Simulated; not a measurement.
Entries from a set of simulations; values are calculated unless marked as measured. Some values are withheld and marked by numbers in brackets.

```cif
data_zrses
_symmetry_space_group_name_H-M 'P 1'
_symmetry_Int_Tables_number 1
_cell_length_a 3.6937
_cell_length_b 3.6937
_cell_length_c 48.6603
_cell_angle_alpha 90.000
_cell_angle_beta 90.000
_cell_angle_gamma 120.000
_cell_volume 574.96
loop_
_atom_site_label
_atom_site_type_symbol
_atom_site_fract_x
_atom_site_fract_y
_atom_site_fract_z
_atom_site_occupancy
Se1 Se 0.66667 0.33333 0.40793 1
Zr2 Zr 0.00000 0.00000 0.44183 1
S3 S 0.33333 0.66667 0.47066 1
Se4 Se 0.66667 0.33333 0.52937 1
Zr5 Zr 0.00000 0.00000 0.56319 1
S6 S 0.33333 0.66667 0.59207 1
_calc_subject 'The 1T-ZrSSe bilayer (AA) under a gate'
_calc_method 'plane-wave DFT, PBE-D3(BJ), built-in PAW (and 1 further level or step)'
_calc_program 'unnamed code'
_calc_settings_of_one_run 'cutoff 420 eV, 48×48×1 k-mesh, Fermi-Dirac occupations, smearing width 0.02585 eV, 2 layers, stack 1T-ZrSSe bilayer (AA), gates one, above, added electrons 0, PAW set soft 2, distance from the layer to a gate 5 Å'
_calc_cost '12 runs, 50 min in all on 4 threads of Arm Neoverse V1, shared host (the runs of this entry)'
_calc_notes 'The program’s warnings: xc potential rough in thin density. Spin-orbit coupling is left out.'
_calc_gap_with_uncharged_gates '0.529 eV'
_calc_gate_voltage_at_10x1e13_holes_per_cm2 '[1]'
_calc_gate_voltage_at_10x1e13_electrons_per_cm2 '+7.58 V'
_calc_total_capacitance_near_8x1e13_holes_per_cm2 '2.02 µF/cm²'
```

Q: Give the missing entries.

[1] gate voltage at 10×10¹³ holes per cm² (1T-ZrSSe bilayer, AA): -8.21 V. Putting 10×10¹³ holes per cm² on the layer takes -8.21 V on the gate; how far the Fermi level moves against the bands is taken for single layers without spin and with an even electron count alone.

[Logs are printed without paths, hosts, clocks, repeated set-up lines and the standing remarks that a program may print on its own settings, such as how far it seeks lower states.]

[Hosts, paths, dates, database ids (printed as entryN), source tags and the programs' standing remarks are cut or masked in the printed files.]

[Maps of the electrostatic potential energy from the program leave out the sawtooth potential of an applied field or a dipole correction, so their vacuum need not be flat; planar profiles and work functions include it.]
